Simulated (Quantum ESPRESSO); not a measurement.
## ScAlN2 (P4/mmm): zone-centre phonons

Aim: the zone-centre modes of ScAlN2 (P4/mmm).

Calculated with Quantum ESPRESSO 7.5; DFT LDA, scalar-relativistic, plane waves, GBRV ultrasoft pseudopotentials.

The structure was built from a prototype and need not be the compound's stable phase.

### Step 1. Set-up

The structure is tetragonal, space group P4/mmm (No. 123). The conventional cell has a = 3.023 Å, b = 3.023 Å, c = 4.275 Å, α = 90.00°, β = 90.00°, γ = 90.00°. Al has 6 N at 2.14 Å nearest. Nearest to Sc lie 6 N at 2.14 Å. Nearest to N lie 2 Al at 2.14 Å and 4 Sc at 2.14 Å. Nearest to N lie 2 Sc at 2.14 Å and 4 Al at 2.14 Å. Farther neighbours and most contacts between anions are not listed.

### Step 2. A first look

Before anything dear is run, a loose run with smearing shows whether this is a metal and how far the cell is from rest.

The input, probe.in:

```
&control
   calculation = 'scf'
   prefix = 'x'
   outdir = './tmp'
   pseudo_dir = './pseudo'
   tprnfor = .true.
   tstress = .true.
   verbosity = 'high'
/
&system
   ibrav = 6
   celldm(1) = 5.71241812
   celldm(3) = 1.41421356
   nat = 4
   ntyp = 3
   ecutwfc = 50.0
   ecutrho = 300.0
   occupations = 'smearing'
   smearing = 'gaussian'
   degauss = 0.01
/
&electrons
   conv_thr = 1.0d-07
   mixing_beta = 0.7
   electron_maxstep = 100
/
ATOMIC_SPECIES
 Al     26.9815  Al.upf
 Sc     44.9559  Sc.upf
 N      14.0070  N.upf
ATOMIC_POSITIONS crystal
 Al     0.000000000   0.000000000   0.000000000
 Sc     0.500000000   0.500000000   0.500000000
 N      0.000000000   0.000000000   0.500000000
 N      0.500000000   0.500000000   0.000000000
K_POINTS automatic
 6 6 4 0 0 0
```

On the command line:

```sh
OMP_NUM_THREADS=1 mpirun -n 4 pw.x -nk 4 -in probe.in > probe.out
```

The program printed:

```text
[banners, grids, parts of the stress and lines that vanish by symmetry left out]
Program PWSCF v.7.5
     bravais-lattice index     =            6
     lattice parameter (alat)  =       5.7124  a.u.
[...]
kinetic-energy cutoff     =      50.0000  Ry
     charge density cutoff     =     300.0000  Ry
     scf convergence threshold =      1.0E-07
[...]
Exchange-correlation= SLA  PZ   NOGX NOGC
                           (   1   1   0   0   0   0   0)
[...]
16 Sym. Ops., with inversion, found
[...]
(     0          1          0      )
                  (     0          0          1      )
[...]
(  0.0000000  1.0000000  0.0000000 )
                  (  0.0000000  0.0000000  1.0000000 )
[...]
(     0         -1          0      )
                  (     0          0          1      )
[...]
(     0          0         -1      )
[...]
( -1.0000000  0.0000000  0.0000000 )
                  (  0.0000000  0.0000000 -1.0000000 )
[...]
number of k points=    30  Gaussian smearing, width (Ry)=  0.0100
[...]
End of self-consistent calculation
[...]
the Fermi energy is    12.2936 ev
!    total energy              =    -141.72932973 Ry
[...]
convergence has been achieved in  10 iterations
[...]
atom    1 type  1   force =     0.00000000    0.00000000    0.00000000
     atom    2 type  2   force =     0.00000000    0.00000000    0.00000000
     atom    3 type  3   force =     0.00000000    0.00000000    0.00000000
     atom    4 type  3   force =     0.00000000    0.00000000    0.00000000
[...]
Total force =     0.000000     Total SCF correction =     0.000000
[...]
total   stress  (Ry/bohr**3)                   (kbar)     P=      -18.29
[...]
XML data file, charge density, pseudopotentials, collected wavefunctions

   JOB DONE.
```

Elapsed: 5.4 s, on 4 MPI ranks of Intel Xeon at 2.70GHz, shared host; 19 s of CPU time.

This step gave:

| Property | Result |
| --- | --- |
| volume per atom | 9.766 Å³ |
| pressure | -1.829 GPa |
| gap on the k-mesh | 0.5204 eV |

A gap of 0.52 eV opens on this mesh, so the crystal is taken as an insulator; the start stands at -1.8 GPa.

### Step 3. Relaxing the cell and atoms

The relaxation runs at a cutoff a fifth above that of the response, since stress converges more slowly with the basis than frequencies do. Forces and stress are brought to rest with tight thresholds.

The input, relax.in:

```
&control
   calculation = 'vc-relax'
   prefix = 'x'
   outdir = './tmp'
   pseudo_dir = './pseudo'
   tprnfor = .true.
   tstress = .true.
   forc_conv_thr = 2.0d-05
   etot_conv_thr = 1.0d-07
   nstep = 40
/
&system
   ibrav = 6
   celldm(1) = 5.71241812
   celldm(3) = 1.41421356
   nat = 4
   ntyp = 3
   ecutwfc = 60
   ecutrho = 360.0
   occupations = 'fixed'
   nbnd = 14
/
&electrons
   conv_thr = 1.0d-11
   mixing_beta = 0.7
   electron_maxstep = 100
/
&ions
/
&cell
   press_conv_thr = 0.2
/
ATOMIC_SPECIES
 Al     26.9815  Al.upf
 Sc     44.9559  Sc.upf
 N      14.0070  N.upf
ATOMIC_POSITIONS crystal
 Al     0.000000000   0.000000000   0.000000000
 Sc     0.500000000   0.500000000   0.500000000
 N      0.000000000   0.000000000   0.500000000
 N      0.500000000   0.500000000   0.000000000
K_POINTS automatic
 10 10 8 0 0 0
```

On the command line:

```sh
OMP_NUM_THREADS=1 mpirun -n 4 pw.x -nk 4 -in relax.in > relax.out
```

The program printed:

```text
[banners, grids, parts of the stress and lines that vanish by symmetry left out]
[banner, memory and clock lines left out]
Program PWSCF v.7.5

[...]
kinetic-energy cutoff     =      60.0000  Ry
     charge density cutoff     =     360.0000  Ry
     scf convergence threshold =      1.0E-11
[...]
energy convergence thresh.=      1.0E-07
     force convergence thresh. =      2.0E-05
     press convergence thresh. =      2.0E-01
     Exchange-correlation= SLA  PZ   NOGX NOGC
                           (   1   1   0   0   0   0   0)
[...]
16 Sym. Ops., with inversion, found
[...]
number of k points=   105
[...]
End of self-consistent calculation
[...]
highest occupied, lowest unoccupied level (ev):    12.0084   12.5447
!    total energy              =    -141.73086927 Ry
[...]
convergence has been achieved in  17 iterations
[...]
atom    1 type  1   force =     0.00000000    0.00000000    0.00000000
     atom    2 type  2   force =     0.00000000    0.00000000    0.00000000
     atom    3 type  3   force =     0.00000000    0.00000000    0.00000000
     atom    4 type  3   force =     0.00000000    0.00000000    0.00000000
     Total force =     0.000000     Total SCF correction =     0.000000
[...]
total   stress  (Ry/bohr**3)                   (kbar)     P=      -18.60
[...]
number of bfgs steps    =   0
[...]
CELL_PARAMETERS (alat=  5.71241812)
[...]
ATOMIC_POSITIONS (crystal)
Al               0.0000000000        0.0000000000        0.0000000000
Sc               0.5000000000        0.5000000000        0.5000000000
N                0.0000000000        0.0000000000        0.5000000000
N                0.5000000000        0.5000000000        0.0000000000
[...]
New effective cutoffs (rho, wfc):  362.73   60.47
[...]
End of self-consistent calculation
[...]
highest occupied, lowest unoccupied level (ev):    12.1578   12.6713
!    total energy              =    -141.73101495 Ry
[...]
convergence has been achieved in   8 iterations
[...]
atom    1 type  1   force =     0.00000000    0.00000000    0.00000000
     atom    2 type  2   force =     0.00000000    0.00000000    0.00000000
     atom    3 type  3   force =     0.00000000    0.00000000    0.00000000
     atom    4 type  3   force =     0.00000000    0.00000000    0.00000000
     Total force =     0.000000     Total SCF correction =     0.000000
[...]
total   stress  (Ry/bohr**3)                   (kbar)     P=        4.02
[...]
number of bfgs steps    =   1
[...]
CELL_PARAMETERS (alat=  5.71241812)
[...]
ATOMIC_POSITIONS (crystal)
[...]
New effective cutoffs (rho, wfc):  362.62   60.45
[...]
End of self-consistent calculation
[...]
highest occupied, lowest unoccupied level (ev):    12.1369   12.6528
!    total energy              =    -141.73102703 Ry
[...]
convergence has been achieved in  10 iterations
[...]
atom    1 type  1   force =     0.00000000    0.00000000    0.00000000
     atom    2 type  2   force =     0.00000000    0.00000000    0.00000000
     atom    3 type  3   force =     0.00000000    0.00000000    0.00000000
     atom    4 type  3   force =     0.00000000    0.00000000    0.00000000
     Total force =     0.000000     Total SCF correction =     0.000000
[...]
total   stress  (Ry/bohr**3)                   (kbar)     P=        0.53
[...]
number of bfgs steps    =   2
[...]
CELL_PARAMETERS (alat=  5.71241812)
[...]
ATOMIC_POSITIONS (crystal)
[...]
New effective cutoffs (rho, wfc):  362.78   60.48
[...]
End of self-consistent calculation
[...]
highest occupied, lowest unoccupied level (ev):    12.1336   12.6494
!    total energy              =    -141.73102890 Ry
[...]
convergence has been achieved in   9 iterations
[...]
atom    1 type  1   force =     0.00000000    0.00000000    0.00000000
     atom    2 type  2   force =     0.00000000    0.00000000    0.00000000
     atom    3 type  3   force =     0.00000000    0.00000000    0.00000000
     atom    4 type  3   force =     0.00000000    0.00000000    0.00000000
     Total force =     0.000000     Total SCF correction =     0.000000
[...]
total   stress  (Ry/bohr**3)                   (kbar)     P=       -0.19
[...]
number of bfgs steps    =   3
[...]
CELL_PARAMETERS (alat=  5.71241812)
[...]
ATOMIC_POSITIONS (crystal)
[...]
New effective cutoffs (rho, wfc):  362.82   60.48
[...]
End of self-consistent calculation
[...]
highest occupied, lowest unoccupied level (ev):    12.1347   12.6504
!    total energy              =    -141.73102895 Ry
[...]
convergence has been achieved in   9 iterations
[...]
atom    1 type  1   force =     0.00000000    0.00000000    0.00000000
     atom    2 type  2   force =     0.00000000    0.00000000    0.00000000
     atom    3 type  3   force =     0.00000000    0.00000000    0.00000000
     atom    4 type  3   force =     0.00000000    0.00000000    0.00000000
     Total force =     0.000000     Total SCF correction =     0.000000
[...]
total   stress  (Ry/bohr**3)                   (kbar)     P=       -0.03
[...]
bfgs converged in   5 scf cycles and   4 bfgs steps
[...]
End of BFGS Geometry Optimization
     Final enthalpy           =    -141.7310289524 Ry
     File ./tmp/x.bfgs deleted, as requested
[...]
CELL_PARAMETERS (alat=  5.71241812)
[...]
ATOMIC_POSITIONS (crystal)
[...]
N                0.0000000000        0.0000000000        0.5000000000
N                0.5000000000        0.5000000000        0.0000000000
[...]
Final scf calculation at the relaxed structure.
[...]
kinetic-energy cutoff     =      60.0000  Ry
     charge density cutoff     =     360.0000  Ry
     scf convergence threshold =      1.0E-13
[...]
press convergence thresh. =      2.0E-01
     Exchange-correlation= SLA  PZ   NOGX NOGC
                           (   1   1   0   0   0   0   0)
[...]
16 Sym. Ops., with inversion, found
[...]
number of k points=   105
[...]
End of self-consistent calculation
[...]
highest occupied, lowest unoccupied level (ev):    12.1348   12.6504
!    total energy              =    -141.73101434 Ry
[...]
convergence has been achieved in  19 iterations
[...]
atom    1 type  1   force =     0.00000000    0.00000000    0.00000000
     atom    2 type  2   force =     0.00000000    0.00000000    0.00000000
     atom    3 type  3   force =     0.00000000    0.00000000    0.00000000
     atom    4 type  3   force =     0.00000000    0.00000000    0.00000000
     Total force =     0.000000     Total SCF correction =     0.000000
[...]
total   stress  (Ry/bohr**3)                   (kbar)     P=       -0.08
[...]
XML data file, charge density, pseudopotentials, collected wavefunctions
```

Elapsed: 93 s, on 4 MPI ranks.

Step by step:

| step | energy less that of the first step (eV) | largest force (eV/Å) | pressure (GPa) | volume (Å³) |
| --- | --- | --- | --- | --- |
| 1 | 0.0000 | 0.0000 | -1.86 | 39.06 |
| 2 | -0.0020 | 0.0000 | 0.40 | 38.69 |
| 3 | -0.0021 | 0.0000 | 0.05 | 38.75 |
| 4 | -0.0022 | 0.0000 | -0.02 | 38.76 |
| 5 | -0.0022 | 0.0000 | 0.00 | 38.76 |
| 6 | -0.0020 | 0.0000 | -0.01 | 38.76 |

| conventional cell, symmetrised | before | after | change |
| --- | --- | --- | --- |
| a (Å) | 3.023 | 3.011 | -0.4 % |
| b (Å) | 3.023 | 3.011 | -0.4 % |
| c (Å) | 4.275 | 4.277 | +0.0 % |
| volume (Å³/atom) | 9.77 | 9.69 | -0.8 % |

The relaxed structure:

```
Al Sc N
1.0
     3.01056    0.00000    0.00000
     0.00000    3.01056    0.00000
     0.00000    0.00000    4.27657
Al Sc N
1 1 2
Direct
  0.00000 0.00000 0.00000
  0.50000 0.50000 0.50000
  0.00000 0.00000 0.50000
  0.50000 0.50000 0.00000
```

The last row of the table of steps is pw.x's closing run on a basis chosen anew for the final cell, so its energy can jump.

Numbers from this step:

- volume per atom: 9.690 Å³
- pressure: -0.008333 GPa
- gap on the k-mesh: 0.5156 eV

The volume changes by -0.8 % from the cell with which this run began.

### Step 4. Ground state

Perturbation theory inherits every error of the wavefunctions, so the threshold is set near the limit of the arithmetic. With a gap, occupations are fixed, which also allows the response to an electric field.

The input, scf.in:

```
&control
   calculation = 'scf'
   prefix = 'x'
   outdir = './tmp'
   pseudo_dir = './pseudo'
   tprnfor = .true.
   tstress = .true.
/
&system
   ibrav = 6
   celldm(1) = 5.68912915
   celldm(3) = 1.42052548
   nat = 4
   ntyp = 3
   ecutwfc = 50.0
   ecutrho = 300.0
   occupations = 'fixed'
   nbnd = 14
/
&electrons
   conv_thr = 1.0d-12
   mixing_beta = 0.7
   electron_maxstep = 100
/
ATOMIC_SPECIES
 Al     26.9815  Al.upf
 Sc     44.9559  Sc.upf
 N      14.0070  N.upf
ATOMIC_POSITIONS crystal
 Al     0.000000000   0.000000000   0.000000000
 Sc     0.500000000   0.500000000   0.500000000
 N      0.000000000   0.000000000   0.500000000
 N      0.500000000   0.500000000   0.000000000
K_POINTS automatic
 12 12 8 0 0 0
```

On the command line:

```sh
OMP_NUM_THREADS=1 mpirun -n 4 pw.x -nk 4 -in scf.in > scf.out
```

The program printed:

```text
[banners, grids, parts of the stress and lines that vanish by symmetry left out]
[banner, memory and clock lines left out]
Program PWSCF v.7.5

[...]
kinetic-energy cutoff     =      50.0000  Ry
     charge density cutoff     =     300.0000  Ry
     scf convergence threshold =      1.0E-12
[...]
Exchange-correlation= SLA  PZ   NOGX NOGC
                           (   1   1   0   0   0   0   0)
[...]
16 Sym. Ops., with inversion, found
[...]
number of k points=   140
[...]
End of self-consistent calculation
[...]
highest occupied, lowest unoccupied level (ev):    12.1344   12.6512
!    total energy              =    -141.73031636 Ry
[...]
convergence has been achieved in  19 iterations
[...]
atom    1 type  1   force =     0.00000000    0.00000000    0.00000000
     atom    2 type  2   force =     0.00000000    0.00000000    0.00000000
     atom    3 type  3   force =     0.00000000    0.00000000    0.00000000
     atom    4 type  3   force =     0.00000000    0.00000000    0.00000000
     Total force =     0.000000     Total SCF correction =     0.000000
[...]
total   stress  (Ry/bohr**3)                   (kbar)     P=       -0.51
[...]
XML data file, charge density, pseudopotentials, collected wavefunctions
```

Run time: 22 s. Hardware: 4 MPI ranks; 85 s of CPU time.

Numbers from this step:

```yaml
pressure: -0.051 GPa
gap_on_the_k_mesh: 0.5168 eV
```

The cell stands at -0.051 GPa, close enough for phonons.

(Continued in part 2 of 3.)

[Host names and launcher messages were left out of these logs when they were recorded.]

[Logs are printed without paths, hosts, clocks, repeated set-up lines and the standing remarks that a program may print on its own settings, such as how far it seeks lower states.]

[Hosts, paths, dates, database ids (printed as entryN), source tags and the programs' standing remarks are cut or masked in the printed files.]
